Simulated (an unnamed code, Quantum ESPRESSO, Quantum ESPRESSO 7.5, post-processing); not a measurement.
**C2 chain between two Ir chains: ballistic transmission**

Aim: the zero-bias transmission with pwcond for this junction: C2 chain between two Ir chains.

Main program and level: Quantum ESPRESSO 7.5; plane-wave DFT, LDA, GBRV ultrasoft pseudopotentials (cross-check by the unnamed code with PAW datasets).

Report form: the programs' logs are mostly left out.

**1. Set-up**

The cell holds 16 atoms: 14 Ir and 2 C. Cell: a = 7.500 Å, b = 7.500 Å, c = 34.647 Å, α = 90.0°, β = 90.0°, γ = 90.0°. Regions: left lead, 7 atoms (7 Ir); channel, 2 atoms (2 C); right lead, 7 atoms (7 Ir). Vacuum lies along a and b. The structure is stacked along c, and the current runs across the ab planes.

**2. Self-consistent run**

One periodic cell holds a stretch of lead, the junction and more lead; the atoms stay as built.

scf.in

```
&control
  prefix = 'scf'
  outdir = './out'
  pseudo_dir = './pseudo'
  calculation = 'scf'
  tprnfor = .true.
/
&system
  ibrav = 0
  nat = 16
  ntyp = 2
  ecutwfc = 34
  ecutrho = 170
  occupations = 'smearing'
  smearing = 'mv'
  degauss = 0.01
/
&electrons
  conv_thr = 1e-07
  mixing_beta = 0.25
  electron_maxstep = 120
  mixing_mode = 'local-TF'
/
ATOMIC_SPECIES
  Ir  192.2170  ir_lda_v1.2.uspp.F.UPF
  C   12.0110  c_lda_v1.2.uspp.F.UPF
CELL_PARAMETERS angstrom
  7.50000000000000 0.00000000000000 0.00000000000000
  0.00000000000000 7.50000000000000 0.00000000000000
  0.00000000000000 0.00000000000000 34.64700000000000
ATOMIC_POSITIONS crystal
  Ir  0.500000000000 0.500000000000 0.000000000000
  Ir  0.500000000000 0.500000000000 0.066383813894
  Ir  0.500000000000 0.500000000000 0.132767627789
  Ir  0.500000000000 0.500000000000 0.199151441683
  Ir  0.500000000000 0.500000000000 0.265535255578
  Ir  0.500000000000 0.500000000000 0.331919069472
  Ir  0.500000000000 0.500000000000 0.398302883367
  C   0.500000000000 0.500000000000 0.449057638468
  C   0.500000000000 0.500000000000 0.484558547638
  Ir  0.500000000000 0.500000000000 0.535313302739
  Ir  0.500000000000 0.500000000000 0.601697116633
  Ir  0.500000000000 0.500000000000 0.668080930528
  Ir  0.500000000000 0.500000000000 0.734464744422
  Ir  0.500000000000 0.500000000000 0.800848558317
  Ir  0.500000000000 0.500000000000 0.867232372211
  Ir  0.500000000000 0.500000000000 0.933616186106
K_POINTS automatic
  1 1 3 0 0 0
```

On the command line:

```bash
OMP_NUM_THREADS=1 mpirun -n 4 pw.x -nk 1 -in scf.in > scf.out
```

This step gave:

| Quantity | Value |
| --- | --- |
| free energy | -34888.4299 eV |
| Fermi energy | -3.002 eV |

The run needed 33 iterations to bring the estimated error under 1e-07 Ry; the largest force on any atom, held or free, is 3.01 eV/Å.

**3. Transmission with pwcond.x**

prefixt takes both regions from one run: the lead from 0 to bdl, the scattering region from bdl to bds (units of alat). ikind = 1 puts the same lead on both sides. The program's T_tot counts both spins in a run without spin; the tables below give T per spin.

cond.in

```
&inputcond
  outdir = './out'
  prefixt = 'scf'
  tran_file = 'cond.dat'
  bdl = 0.6133333333
  bds = 4.6196000000
  ikind = 1
  ewind = 4.0
  epsproj = 1e-05
  nz1 = 7
  energy0 = 2.0
  denergy = -0.1
/
1
  0.00000000 0.00000000 1.00000000
41
```

On the command line:

```bash
OMP_NUM_THREADS=1 mpirun -n 4 pwcond.x -in cond.in > cond.out
```

This step gave:

* lead channels at the Fermi level, one spin: 6
* transmission at the Fermi level, one spin: 2.178
* conductance: 2.178 G₀

Per spin. Table of open channels by energy, zero at the Fermi level:

energy (eV), open channels and a bar from the least value:
```
    -2.00       1.00 
    -1.80       4.00 ##################
    -1.60       4.00 ##################
    -1.40       6.00 ##############################
    -1.20       6.00 ##############################
    -1.00       6.00 ##############################
    -0.90       6.00 ##############################
    -0.70       6.00 ##############################
    -0.50       6.00 ##############################
    -0.30       6.00 ##############################
    -0.10       6.00 ##############################
     0.00       6.00 ##############################
     0.10       4.00 ##################
     0.30       4.00 ##################
     0.50       4.00 ##################
     0.70       4.00 ##################
     0.90       4.00 ##################
     1.00       3.00 ############
     1.20       3.00 ############
     1.40       3.00 ############
     1.60       3.00 ############
     1.80       3.00 ############
     2.00       3.00 ############
```

Per spin. Transmission against energy, zero at the Fermi level:

```
energy (eV)  transmission
      -2.00        0.0822
      -1.90          2.08
      -1.80          2.08
      -1.70          2.09
      -1.60          2.09
      -1.50          2.10
      -1.40          2.10
      -1.20          2.11
      -1.10          2.12
      -1.00          2.12
      -0.90          2.14
      -0.80          2.13
      -0.70          2.13
      -0.60          2.13
      -0.50          2.13
      -0.40          2.15
      -0.30          2.16
      -0.20          2.18
      -0.10          2.18
       0.00          2.18
       0.10          2.16
       0.20          2.15
       0.30          2.15
       0.40          2.15
       0.50          2.15
       0.60          2.15
       0.70          2.14
       0.80          2.14
       0.90          2.12
       1.00          2.09
       1.10          2.07
       1.20          2.06
       1.40          2.03
       1.50          2.01
       1.60          1.98
       1.70          1.94
       1.80          1.86
       1.90          1.71
       2.00          1.32
```

The run is unpolarised; a magnetic state was not tried, may lie lower and would change T.

At no point does T exceed the number of channels. That doesn't clear the run: at some energies its lead has fewer channels than the second code's.

**4. Transmission with pwcond.x, with nz1 = 11**

A sensitivity test on the input.

cond.w.in, as its differences from the input of step 3:

```diff
@@ -3,3 +3,3 @@
   prefixt = 'scf'
-  tran_file = 'cond.dat'
+  tran_file = 'cond.w.dat'
   bdl = 0.6133333333
@@ -9,3 +9,3 @@
   epsproj = 1e-05
-  nz1 = 7
+  nz1 = 11
   energy0 = 2.0
```

On the command line:

```bash
OMP_NUM_THREADS=1 mpirun -n 4 pwcond.x -in cond.w.in > cond.w.out
```

Beside the run it was changed from:

```
                                  quantity  this run  unchanged run  difference
 transmission at the Fermi level, one spin     2.178          2.178     -4.4e-4
lead channels at the Fermi level, one spin         6              6           0
```

Over all energies T moves by up to 0.0033, at 2 eV.

The physical values in this table stay within 0.05 %.

**5. The open system, with nenergy = 0**

Another try, with an input changed as a hurried user might.

cond.bad.in, as its differences from the input of step 3:

```diff
@@ -3,3 +3,3 @@
   prefixt = 'scf'
-  tran_file = 'cond.dat'
+  tran_file = 'cond.bad.dat'
   bdl = 0.6133333333
@@ -15,2 +15,2 @@
   0.00000000 0.00000000 1.00000000
-41
+0
```

On the command line:

```bash
OMP_NUM_THREADS=1 mpirun -n 4 pwcond.x -in cond.bad.in > cond.bad.out
```

The run finished, but its numbers are not taken as the system's. The fault: no energies.

**6. The same in the unnamed code**

A second code with its own PAW datasets, on the same atoms.

Level of this step: plane-wave DFT, LDA, unnamed-code PAW (unnamed code).

input.yaml

```yaml
crystal:
  lattice:
    - [7.5, 0.0, 0.0]
    - [0.0, 7.5, 0.0]
    - [0.0, 0.0, 34.647]
  atoms:
    - { symbol: Ir, position: [0.5, 0.5, 0.0] }
    - { symbol: Ir, position: [0.5, 0.5, 0.0663838139] }
    - { symbol: Ir, position: [0.5, 0.5, 0.1327676278] }
    - { symbol: Ir, position: [0.5, 0.5, 0.1991514417] }
    - { symbol: Ir, position: [0.5, 0.5, 0.2655352556] }
    - { symbol: Ir, position: [0.5, 0.5, 0.3319190695] }
    - { symbol: Ir, position: [0.5, 0.5, 0.3983028834] }
    - { symbol: C, position: [0.5, 0.5, 0.4490576385] }
    - { symbol: C, position: [0.5, 0.5, 0.4845585476] }
    - { symbol: Ir, position: [0.5, 0.5, 0.5353133027] }
    - { symbol: Ir, position: [0.5, 0.5, 0.6016971166] }
    - { symbol: Ir, position: [0.5, 0.5, 0.6680809305] }
    - { symbol: Ir, position: [0.5, 0.5, 0.7344647444] }
    - { symbol: Ir, position: [0.5, 0.5, 0.8008485583] }
    - { symbol: Ir, position: [0.5, 0.5, 0.8672323722] }
    - { symbol: Ir, position: [0.5, 0.5, 0.9336161861] }
kpoints:
  mp_grid: { grid: [1, 1, 4] }
hamiltonian:
  xc: lda
scf:
  occupations: { method: fermi_dirac, width: 0.1 }
  convergence: { dr2_threshold: 1.0e-08 }
output:
  transmission:
    leads: [[0, 1]]
    e_range: [-2.0, 2.0]
    de: 0.05
    kmesh: [1, 1]
    reduced_basis: true
  write_potential: true
  write_density: true
  volumetric_format: npy
```

On the command line:

```bash
dft run input.yaml --threads 4 --pin off --max-ram 8192MiB --backend cpu --events-out ev --progress --plain --runs-dir out
```

The job ended after 42 s (4 threads; peak memory 3.7 GiB; 2.7 min of CPU time).

This step gave:

| Item | Value |
| --- | --- |
| free energy | -163704.6494 eV |
| energy at zero smearing | -163703.8771 eV |
| smearing term TS | 1.545 eV |
| Fermi energy | -2.892 eV |
| symmetry operations | 16 |
| transmission at the Fermi level, one spin | 2.166 |
| step of the lead's Hamiltonian over a period | 19.1 meV |

Per spin. Table of transmission by energy, zero at the Fermi level:

energy (eV), transmission and a bar from the least value:
```
   -2.000       2.07 ##########################
   -1.800       2.08 ##########################
   -1.600       2.09 ###########################
   -1.400       2.10 ###########################
   -1.200       2.12 ############################
   -1.000       2.13 ############################
   -0.800       2.14 #############################
   -0.600       2.14 #############################
   -0.400       2.15 #############################
   -0.200       2.16 ##############################
   -0.050       2.17 ##############################
    0.000       2.17 ##############################
    0.200       2.15 #############################
    0.400       2.15 #############################
    0.600       2.14 #############################
    0.800       2.13 ############################
    1.000       2.08 ##########################
    1.200       2.05 #########################
    1.400       2.02 ########################
    1.600       1.97 ######################
    1.800       1.87 #################
    2.000       1.47
```

Per spin. Open channels against energy, zero at the Fermi level:

energy (eV), open channels and a bar from the least value:
```
   -2.000       4.00 ##########
   -1.800       4.00 ##########
   -1.600       4.00 ##########
   -1.400       6.00 ##############################
   -1.200       6.00 ##############################
   -1.000       6.00 ##############################
   -0.800       6.00 ##############################
   -0.600       6.00 ##############################
   -0.400       6.00 ##############################
   -0.200       6.00 ##############################
    0.000       6.00 ##############################
    0.200       4.00 ##########
    0.400       4.00 ##########
    0.600       4.00 ##########
    0.800       4.00 ##########
    1.000       3.00 
    1.200       3.00 
    1.400       3.00 
    1.600       3.00 
    1.800       3.00 
    2.000       3.00
```

The unnamed code finds T = 2.17 against pwcond's 2.18.

**7. All levels side by side**

All levels:

```
                   step  T at the Fermi level (per spin)  conductance (G0)  r.m.s. T(E) from the first  CPU time of the step (s)  peak memory (GiB)
                unnamed                            2.166                 -                           0                     159.5              3.727
                 pwcond                            2.178             2.178                      0.3121                         -                  -
pwcond, changed setting                            2.178             2.178                       0.312                         -                  -
```

Per spin. Table of transmission by energy, zero at the Fermi level:

```
energy (eV)  unnamed  pwcond  pwcond, changed setting
      -2.00    2.07  0.0822                   0.0822
      -1.90    2.08    2.08                     2.08
      -1.80    2.08    2.08                     2.08
      -1.70    2.09    2.09                     2.09
      -1.60    2.09    2.09                     2.09
      -1.50    2.10    2.10                     2.10
      -1.40    2.10    2.10                     2.10
      -1.20    2.12    2.11                     2.11
      -1.10    2.12    2.12                     2.12
      -1.00    2.13    2.12                     2.12
      -0.90    2.14    2.14                     2.14
      -0.80    2.14    2.13                     2.13
      -0.70    2.14    2.13                     2.13
      -0.60    2.14    2.13                     2.13
      -0.50    2.14    2.13                     2.14
      -0.40    2.15    2.15                     2.15
      -0.30    2.16    2.16                     2.16
      -0.20    2.16    2.18                     2.18
      -0.10    2.17    2.18                     2.18
       0.00    2.17    2.18                     2.18
       0.10    2.16    2.16                     2.16
       0.20    2.15    2.15                     2.15
       0.30    2.15    2.15                     2.15
       0.40    2.15    2.15                     2.15
       0.50    2.14    2.15                     2.15
       0.60    2.14    2.15                     2.15
       0.70    2.14    2.14                     2.14
       0.80    2.13    2.14                     2.14
       0.90    2.12    2.12                     2.12
       1.00    2.08    2.09                     2.09
       1.10    2.07    2.07                     2.07
       1.20    2.05    2.06                     2.06
       1.40    2.02    2.03                     2.03
       1.50    2.00    2.01                     2.01
       1.60    1.97    1.98                     1.98
       1.70    1.93    1.94                     1.94
       1.80    1.87    1.86                     1.86
       1.90    1.77    1.71                     1.72
       2.00    1.47    1.32                     1.33
```

**8. A check by hand**

G = 2.18 × 77.48 µS = 169 µS a cell, a resistance of 5.92 kΩ.

**9. Outcome**

| Item | Value |
| --- | --- |
| conductance from T at the Fermi level, a cell (G₀ = 2e²/h) | 2.18 G₀ |
| lead channels per spin | 6.00 |
| the same conductance by the unnamed code | 2.17 G₀ |

The junction conducts 2.18 G₀ a cell at the Fermi level (LDA, GBRV ultrasoft). At the Fermi level the junction passes 36 % of what the leads offer. At the Fermi level pwcond and the unnamed code differ by 0.58 %, a close match. Over -2 to 2 eV, T lies between 0.082 and 2.2 per spin. pwcond's lead, cut out of the junction cell, has fewer channels than the unnamed code's near -2 eV, so its T is in doubt there. The geometry is as built, not relaxed, and the leads are short. The chain ran without spin polarisation; chains of d metals can be magnetic. Spin-orbit coupling is left out; depending on the atoms that carry the levels of interest, it can split and shift them by tenths of an eV to an eV or more.

[Logs are printed without paths, hosts, clocks, repeated set-up lines and the standing remarks that a program may print on its own settings, such as how far it seeks lower states.]

[Hosts, paths, dates, database ids (printed as entryN), source tags and the programs' standing remarks are cut or masked in the printed files.]

[Maps of the electrostatic potential energy from the unnamed code leave out the sawtooth potential of an applied field or a dipole correction, so their vacuum need not be flat; planar profiles and work functions include it.]
